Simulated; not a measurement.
# PtC (model cell, started as layered BN type): following an unstable mode, part 2 of 2

Aim: this structure of PtC (model cell, started as layered BN type) is to be tested for unstable modes, and one is followed downhill.

DFT PBE, scalar-relativistic, plane waves, PAW.

So far. Step 4 (The mode frozen in, largest atomic shift 0.14 Å): The run ends at a pressure of -0.80 GPa, with forces up to 1.0 eV/Å. Step 5 (Energy along the mode, all amplitudes (two of the runs …): The lowest of the steps tried is at 0.14 Å, 13.5 meV/atom below the parent; the bottom of the well need not coincide with a step.

The structure was built from a prototype and need not be the compound's stable phase.

## 6. Relaxation from the frozen mode

Starting from the lowest point found, all atoms and the cell are let go, so that strain and other modes of the same symmetry can join in.

Contents of input.yaml:

```yaml
crystal:
  lattice:
    - [-5.0247504398, -2.9010410191, 0.0]
    - [-5.0247504398, 2.901041019, 0.0]
    - [0.0, 0.0, -8.8253723278]
  atoms:
    - { symbol: Pt, position: [0.3333333333, 0.0160692465, 0.75] }
    - { symbol: Pt, position: [0.0160692481, 0.6505977108, 0.75] }
    - { symbol: Pt, position: [0.6505974185, 0.3333336256, 0.75] }
    - { symbol: Pt, position: [0.3333333333, 0.6505974202, 0.25] }
    - { symbol: Pt, position: [0.0160692481, 0.3333330411, 0.25] }
    - { symbol: Pt, position: [0.6505974185, 0.0160689559, 0.25] }
    - { symbol: C, position: [0.3333333333, 0.690795936, 0.75] }
    - { symbol: C, position: [-0.0241291906, 0.3333337316, 0.75] }
    - { symbol: C, position: [0.6907958573, -0.0241287923, 0.75] }
    - { symbol: C, position: [0.3333333333, -0.0241292693, 0.25] }
    - { symbol: C, position: [-0.0241291906, 0.6907954589, 0.25] }
    - { symbol: C, position: [0.6907958573, 0.333332935, 0.25] }
kpoints:
  mp_grid: { grid: [9, 9, 4] }
hamiltonian:
  xc: pbe
scf:
  occupations: { method: methfessel_paxton, width: 0.2 }
output:
  forces: true
  stress: true
  eigenvalues: true
relax:
  adjacent_minimum: "off"
  f_tol: 0.002
  max_steps: 120
  cell: { stress_tol: 0.03 }
```

Launch:

```sh
> dft run input.yaml --threads 4 --pin off --max-ram 7168MiB --backend cpu --events-out ev --progress --plain --runs-dir out
```

Numbers of over 12 decimals in the logs are rounded to 6 here.

The log of the run:

```text
[...]
Crystal: 12 atoms, lattice volume = 257.295 Å³
Basis set: ecut = 420 eV, 5057 PW (Γ), exchange–correlation on 80×80×120 points (8 copies of the dense FFT grid, shifted against one another)
Bands: 80, of which v1, the nominal top of the filled ones, is band 66 counted from 1 (65 counted from 0)
Symmetry: 24 space group operations
[...]
k-points: 36 of 324
[...]
SCF iter   1: F=—  HF=-76629.329698 eV  |F-HF|=—  |Δ(HF+E_count)|=         —  Δρ=9.44e-3  dr2=1.93e-1  ethr=1.77e-3  ⟨swp⟩=5.2  Hψ=10177  notcnv=0
[...]
SCF iter   7: F=-76629.287754 eV  HF=-76629.287754 eV  |F-HF|=2.00e-8  |Δ(HF+E_count)|=   4.30e-7  S|Δr|=    0.00e0  Δρ=2.64e-6  dr2=1.42e-8  ethr=7.58e-11  ⟨swp⟩=9.3  Hψ=11176  notcnv=0
SCF 1 converged in 7 iterations: F = -76629.287754 eV  dr2 = 1.42e-8
[...]
relax step   1: F+E_penalty+E_count = -76629.28775426 eV  Δ(F+E_penalty+E_count) = +0.000e0 eV  max|allowed force component| = 1.001e0 eV/Å  Δτ_max = 0.0000 Å  P = -0.804 GPa  Ω = 257.295 Å³  (7 SCF iters, dr2 threshold 1.00e-7 eV, accepted)
Crystal: 12 atoms, lattice volume = 254.291 Å³
Basis set: ecut = 420 eV, 5009 PW (Γ), exchange–correlation on 80×80×120 points (8 copies of the dense FFT grid, shifted against one another)
[...]
iter 1 solved again at ethr=4.27e-5 eV; its pass at ethr=3.10e-3 eV (dr2=5.63e-2 eV) is discarded
[...]
SCF iter   6: F=-76629.444738 eV  HF=-76629.444738 eV  |F-HF|=2.93e-8  |Δ(HF+E_count)|=   4.48e-7  S|Δr|=    0.00e0  Δρ=7.92e-6  dr2=1.18e-7  ethr=9.09e-10  ⟨swp⟩=5.9  Hψ=10885  notcnv=0
SCF 2 converged in 6 iterations: F = -76629.444738 eV  dr2 = 1.18e-7
relax step   2: F+E_penalty+E_count = -76629.44473797 eV  Δ(F+E_penalty+E_count) = -1.570e-1 eV  max|allowed force component| = 4.704e-1 eV/Å  Δτ_max = 0.0410 Å  P = -0.074 GPa  Ω = 254.291 Å³  energy of the carried Pulay correction = +2.909e-3 eV  (6 SCF iters, dr2 threshold 1.20e-6 eV, accepted)
Crystal: 12 atoms, lattice volume = 251.497 Å³
Basis set: ecut = 420 eV, 4949 PW (Γ), exchange–correlation on 80×80×120 points (8 copies of the dense FFT grid, shifted against one another)
[...]
SCF iter   6: F=-76629.462222 eV  HF=-76629.462222 eV  |F-HF|=4.26e-8  |Δ(HF+E_count)|=   1.07e-6  S|Δr|=    0.00e0  Δρ=8.24e-6  dr2=1.34e-7  ethr=9.09e-10  ⟨swp⟩=7.0  Hψ=12170  notcnv=0
the search or the solves at the SCF's close seem to have found levels that the self-consistency loop had missed (the run counts 1). By its estimate they hold under 1e-12 electrons; where the run keeps them, the occupations were computed again with them
SCF 3 converged in 6 iterations: F = -76629.462222 eV  dr2 = 1.34e-7
relax step   3: F+E_penalty+E_count = -76629.46222160 eV  Δ(F+E_penalty+E_count) = -1.748e-2 eV  max|allowed force component| = 3.183e-1 eV/Å  Δτ_max = 0.0509 Å  P = -0.102 GPa  Ω = 251.497 Å³  energy of the carried Pulay correction = +5.645e-3 eV  (6 SCF iters, dr2 threshold 1.20e-6 eV, accepted)
[... from here on, the SCF cycles and remarks between the steps are left out ...]
relax step   4: F+E_penalty+E_count = -76629.48517130 eV  Δ(F+E_penalty+E_count) = -2.295e-2 eV  max|allowed force component| = 3.391e-2 eV/Å  Δτ_max = 0.0218 Å  P = -0.308 GPa  Ω = 249.715 Å³  energy of the carried Pulay correction = +7.407e-3 eV  (6 SCF iters, dr2 threshold 1.20e-6 eV, accepted)
relax step   5: F+E_penalty+E_count = -76629.48743783 eV  Δ(F+E_penalty+E_count) = -2.267e-3 eV  max|allowed force component| = 5.743e-3 eV/Å  Δτ_max = 0.0011 Å  P = +0.004 GPa  Ω = 248.402 Å³  energy of the carried Pulay correction = +8.712e-3 eV  (5 SCF iters, dr2 threshold 4.70e-7 eV, accepted)
relax step   6: F+E_penalty+E_count = -76629.48969638 eV  Δ(F+E_penalty+E_count) = -2.259e-3 eV  max|allowed force component| = 4.611e-3 eV/Å  Δτ_max = 0.0003 Å  P = +0.009 GPa  Ω = 246.592 Å³  energy of the carried Pulay correction = +1.052e-2 eV  (6 SCF iters, dr2 threshold 5.23e-9 eV, accepted)
relax step   7: F+E_penalty+E_count = -76629.49391538 eV  Δ(F+E_penalty+E_count) = -4.219e-3 eV  max|allowed force component| = 1.524e-3 eV/Å  Δτ_max = 0.0004 Å  P = +0.008 GPa  Ω = 242.758 Å³  energy of the carried Pulay correction = +1.440e-2 eV  (7 SCF iters, dr2 threshold 2.43e-9 eV, accepted)
relax step   8: F+E_penalty+E_count = -76629.49335066 eV  Δ(F+E_penalty+E_count) = +5.647e-4 eV  max|allowed force component| = 8.366e-4 eV/Å  Δτ_max = 0.0001 Å  P = +0.001 GPa  Ω = 243.322 Å³  energy of the carried Pulay correction = +1.383e-2 eV  (7 SCF iters, accepted)
relax step   9: F+E_penalty+E_count = -76629.48360303 eV  Δ(F+E_penalty+E_count) = +9.748e-3 eV  max|allowed force component| = 8.773e-4 eV/Å  Δτ_max = 0.0000 Å  P = -0.043 GPa  Ω = 243.322 Å³  stress off target by 8.74e-2 GPa  SCF on the basis re-selected at this cell (its energy is not comparable with the rows above)  (6 SCF iters)
relax step  10: F+E_penalty+E_count = -76629.49217014 eV  Δ(F+E_penalty+E_count) = -8.567e-3 eV  max|allowed force component| = 4.079e-3 eV/Å  Δτ_max = 0.0005 Å  P = +0.028 GPa  Ω = 235.148 Å³  energy of the carried Pulay correction = +7.144e-3 eV  (7 SCF iters, dr2 threshold 1.91e-8 eV, accepted)
relax step  11: F+E_penalty+E_count = -76629.48842228 eV  Δ(F+E_penalty+E_count) = +3.748e-3 eV  max|allowed force component| = 1.256e-1 eV/Å  Δτ_max = 0.0051 Å  P = -0.327 GPa  Ω = 236.369 Å³  energy of the carried Pulay correction = +6.008e-3 eV  (7 SCF iters, dr2 threshold 4.18e-9 eV, rejected (line search))
relax step  12: F+E_penalty+E_count = -76629.49195590 eV  Δ(F+E_penalty+E_count) = +2.142e-4 eV  max|allowed force component| = 2.058e-4 eV/Å  Δτ_max = 0.0001 Å  P = +0.014 GPa  Ω = 235.493 Å³  energy of the carried Pulay correction = +6.849e-3 eV  (8 SCF iters, accepted)
relax step  13: F+E_penalty+E_count = -76629.49062563 eV  Δ(F+E_penalty+E_count) = +1.330e-3 eV  max|allowed force component| = 1.620e-3 eV/Å  Δτ_max = 0.0001 Å  P = +0.007 GPa  Ω = 237.281 Å³  energy of the carried Pulay correction = +5.320e-3 eV  (7 SCF iters, dr2 threshold 2.93e-9 eV, accepted)
relax step  14: F+E_penalty+E_count = -76629.48593741 eV  Δ(F+E_penalty+E_count) = +4.688e-3 eV  max|allowed force component| = 1.565e-3 eV/Å  Δτ_max = 0.0000 Å  P = -0.005 GPa  Ω = 237.281 Å³  stress off target by 3.22e-2 GPa  SCF on the basis re-selected at this cell (its energy is not comparable with the rows above)  (6 SCF iters)
relax step  15: F+E_penalty+E_count = -76629.48770852 eV  Δ(F+E_penalty+E_count) = -1.771e-3 eV  max|allowed force component| = 1.181e-4 eV/Å  Δτ_max = 0.0001 Å  P = -0.000 GPa  Ω = 235.519 Å³  energy of the carried Pulay correction = +1.604e-3 eV  (7 SCF iters, dr2 threshold 2.59e-9 eV, accepted)
[...]
SCF iter   5: F=-76629.486174 eV  HF=-76629.486174 eV  |F-HF|=1.46e-11  |Δ(HF+E_count)|=  2.91e-11  S|Δr|=    0.00e0  Δρ=3.98e-8  dr2=2.33e-12  ethr=1.00e-12  ⟨swp⟩=4.8  Hψ=9820  notcnv=0
SCF 16 converged in 5 iterations: F = -76629.486174 eV  dr2 = 2.33e-12
relax step  16: F+E_penalty+E_count = -76629.48617382 eV  Δ(F+E_penalty+E_count) = +1.535e-3 eV  max|allowed force component| = 1.191e-4 eV/Å  Δτ_max = 0.0000 Å  P = -0.003 GPa  Ω = 235.519 Å³  stress off target by 7.53e-3 GPa  SCF on the basis re-selected at this cell (its energy is not comparable with the rows above)  (5 SCF iters)
[...]
SCF converged after 5 iterations
[...]
Free energy (F): -76629.486174 eV
[...]
Internal energy: -76629.504478 eV  (E = F + TS)
E sigma→0 (E₀):  -76629.490750 eV
Entropy (-TS):   0.018304 eV (1.525 meV/atom)
Fermi energy:    8.791579 eV
[...]
--- Forces (eV/Å), atoms counted from 1 ---
  atom   1  Pt    -0.00000118     0.00000068     0.00000000
  atom   2  Pt     0.00000000    -0.00000137     0.00000000
  atom   3  Pt     0.00000118     0.00000068     0.00000000
  atom   4  Pt     0.00000118    -0.00000068     0.00000000
  atom   5  Pt    -0.00000118    -0.00000068     0.00000000
  atom   6  Pt    -0.00000000     0.00000137     0.00000000
  atom   7  C     -0.00010318     0.00005957     0.00000000
  atom   8  C      0.00010318     0.00005957     0.00000000
  atom   9  C      0.00000000    -0.00011915     0.00000000
  atom  10  C      0.00010318    -0.00005957     0.00000000
  atom  11  C     -0.00000000     0.00011915     0.00000000
  atom  12  C     -0.00010318    -0.00005957     0.00000000
  max |Σ_I F_I| component: 1.39e-16 eV/Å
--- Stress (GPa, compression-positive) ---
       -0.000560      -0.000000       0.000000
       -0.000000      -0.000560       0.000000
        0.000000       0.000000      -0.007527
  P = ⅓ Tr σ = -0.0029 GPa (-0.029 kbar)
--- Band table (eV; the first three rows and the last of 36) ---
  k-point 0: bands = [... 62 lower, 6.7394, 6.7913, 6.7913, 6.9629, 8.0815, 8.0815, 8.2318, 8.2318, ... 10 higher]
  k-point 1: bands = [... 62 lower, 6.7643, 6.8007, 6.8007, 6.9152, 8.0920, 8.0920, 8.1986, 8.1986, ... 10 higher]
  k-point 2: bands = [... 62 lower, 6.7999, 6.7999, 6.7999, 6.7999, 8.1338, 8.1338, 8.1338, 8.1338, ... 10 higher]
  k-point 35: bands = [... 62 lower, 8.3851, 8.3851, 8.3851, 8.3851, 9.2463, 9.2463, 9.5234, 9.5234, ... 10 higher]
--- Relaxed structure (13 steps of the walk, 12 accepted, 3 SCFs on fresh bases) ---
  F+E_penalty+E_count = -76629.48617382 eV   max|allowed force component| = 1.191e-4 eV/Å   (the final SCF, on the basis selected at the relaxed cell)
  cell:  # Å, volume = 235.5187 Å³
    - [-4.995085, -2.883914, 0.0]
    - [-4.995085, 2.883914, 0.0]
    - [0.0, 0.0, -8.174670]
  atoms:
    - { symbol: Pt, position: [0.333333, 0.028266, 0.750000] }
    - { symbol: Pt, position: [0.028266, 0.638401, 0.750000] }
    - { symbol: Pt, position: [0.638401, 0.333333, 0.750000] }
    - { symbol: Pt, position: [0.333333, 0.638401, 0.250000] }
    - { symbol: Pt, position: [0.028266, 0.333333, 0.250000] }
    - { symbol: Pt, position: [0.638401, 0.028266, 0.250000] }
    - { symbol: C, position: [0.333333, 0.696953, 0.750000] }
    - { symbol: C, position: [-0.030286, 0.333333, 0.750000] }
    - { symbol: C, position: [0.696953, -0.030286, 0.750000] }
    - { symbol: C, position: [0.333333, -0.030286, 0.250000] }
    - { symbol: C, position: [-0.030286, 0.696953, 0.250000] }
    - { symbol: C, position: [0.696953, 0.333333, 0.250000] }
```

It took 3.7 min on 4 threads of Intel Xeon Platinum 8259CL at 2.50GHz (Skylake/Cascade Lake), shared host; peak memory 1.1 GiB; 14 min of CPU time.

The steps of the relaxation:

| step | energy less that of the first step (eV) | largest force component (eV/Å) | pressure (GPa) | volume (Å³) |
| --- | --- | --- | --- | --- |
| 1 | 0.0000 | 1.0015 | -0.80 | 257.29 |
| 2 | -0.1570 | 0.4704 | -0.07 | 254.29 |
| 3 | -0.1745 | 0.3183 | -0.10 | 251.50 |
| 4 | -0.1974 | 0.0339 | -0.31 | 249.71 |
| 5 | -0.1997 | 0.0057 | 0.00 | 248.40 |
| 6 | -0.2019 | 0.0046 | 0.01 | 246.59 |
| 7 | -0.2062 | 0.0015 | 0.01 | 242.76 |
| 8 | -0.2056 | 0.0008 | 0.00 | 243.32 |
| 9* | -0.1958 | 0.0009 | -0.04 | 243.32 |
| 10 | -0.2044 | 0.0041 | 0.03 | 235.15 |
| 11 | -0.2007 | 0.1256 | -0.33 | 236.37 |
| 12 | -0.2042 | 0.0002 | 0.01 | 235.49 |
| 13 | -0.2029 | 0.0016 | 0.01 | 237.28 |
| 14* | -0.1982 | 0.0016 | 0.00 | 237.28 |
| 15 | -0.2000 | 0.0001 | 0.00 | 235.52 |
| 16* | -0.1984 | 0.0001 | 0.00 | 235.52 |

Relaxation steps marked * repeat the geometry before them on a plane-wave basis chosen anew for their cell, so energy and pressure can jump there. Relaxation step 11 was tried and not accepted.

The run keeps the 24 symmetry operations that it works with, so distortions that break them were not tested.

| conventional cell, symmetrised | before | after | change |
| --- | --- | --- | --- |
| a (Å) | 5.802 | 5.768 | -0.6 % |
| b (Å) | 5.802 | 5.768 | -0.6 % |
| c (Å) | 8.825 | 8.175 | -7.4 % |
| volume (Å³/atom) | 21.44 | 19.63 | -8.5 % |

The atoms that moved most (Å, as changes of fractional coordinates times the final cell):

| atom | dx | dy | dz | length |
| --- | --- | --- | --- | --- |
| Pt5 | -0.061 | -0.035 | 0.000 | 0.070 |
| Pt6 | 0.000 | 0.070 | 0.000 | 0.070 |
| Pt3 | 0.061 | 0.035 | 0.000 | 0.070 |
| Pt2 | 0.000 | -0.070 | 0.000 | 0.070 |
| Pt4 | 0.061 | -0.035 | 0.000 | 0.070 |
| Pt1 | -0.061 | 0.035 | 0.000 | 0.070 |
| C11 | 0.000 | 0.036 | 0.000 | 0.036 |
| C12 | -0.031 | -0.018 | 0.000 | 0.036 |

The relaxed structure:

```xyz
12
Lattice="-4.9951 -2.8839 0.0000 -4.9951 2.8839 0.0000 0.0000 0.0000 -8.1747" Properties=species:S:1:pos:R:3 pbc="T T T"
Pt   -1.8062   -0.8798   -6.1310
Pt   -3.3301    1.7596   -6.1310
Pt   -4.8539   -0.8798   -6.1310
Pt   -4.8539    0.8798   -2.0437
Pt   -1.8062    0.8798   -2.0437
Pt   -3.3301   -1.7596   -2.0437
C    -5.1464    1.0486   -6.1310
C    -1.5137    1.0486   -6.1310
C    -3.3301   -2.0973   -6.1310
C    -1.5137   -1.0486   -2.0437
C    -3.3301    2.0973   -2.0437
C    -5.1464   -1.0486   -2.0437
```

This step gave:

```yaml
pressure: -0.002882 GPa
volume_per_atom: 19.63 Å³
```

The distorted start has space group P6_3/mcm; the relaxation ends in P6_3/mcm.

## 7. Summary of results

```json
{"unstable mode of the parent": "q = (0.333, 0.333, 0), 132i cm⁻¹", "depth at the lowest point sampled": "13.5 meV/atom", "largest atomic shift at that point": "0.14 Å", "space group reached (within 0.01 Å)": "P6_3/mcm", "energy gained over the parent (first relaxation, on the mesh of the frozen mode)": "30.4 meV/atom", "volume per atom, phase reached": "19.6 Å³"}
```

Along this mode the structure falls into P6_3/mcm, 30.4 meV/atom below the parent. At the parent's cell the well is 13.45 meV/atom deep on the steps tried, with its lowest point at a shift of 0.14 Å. Relaxing atoms and cell changes the gain by +16.95 meV/atom against the lowest step (energies at zero smearing). The modes of the phase reached were not computed on this path. Of the 2 patterns followed to their end from this parent, this one ends 131 meV/atom above the lowest, P6_3/m. Each path keeps the symmetry of its pattern, so a lower phase may lie along a pattern not tried. The q mesh is too sparse to interpolate, so only the solved wavevectors are given. With no gap, or one that is small against the smearing, the frequencies hang on the k mesh and the smearing, most of all near Kohn anomalies. Spin-orbit coupling is left out, which can matter for the heavy elements here. The starting cell was built on a prototype and not taken from a measurement, so the phase need not exist.

[Logs are printed without paths, hosts, clocks, repeated set-up lines and the standing remarks that a program may print on its own settings, such as how far it seeks lower states.]

[Hosts, paths, dates, database ids (printed as entryN), source tags and the programs' standing remarks are cut or masked in the printed files.]
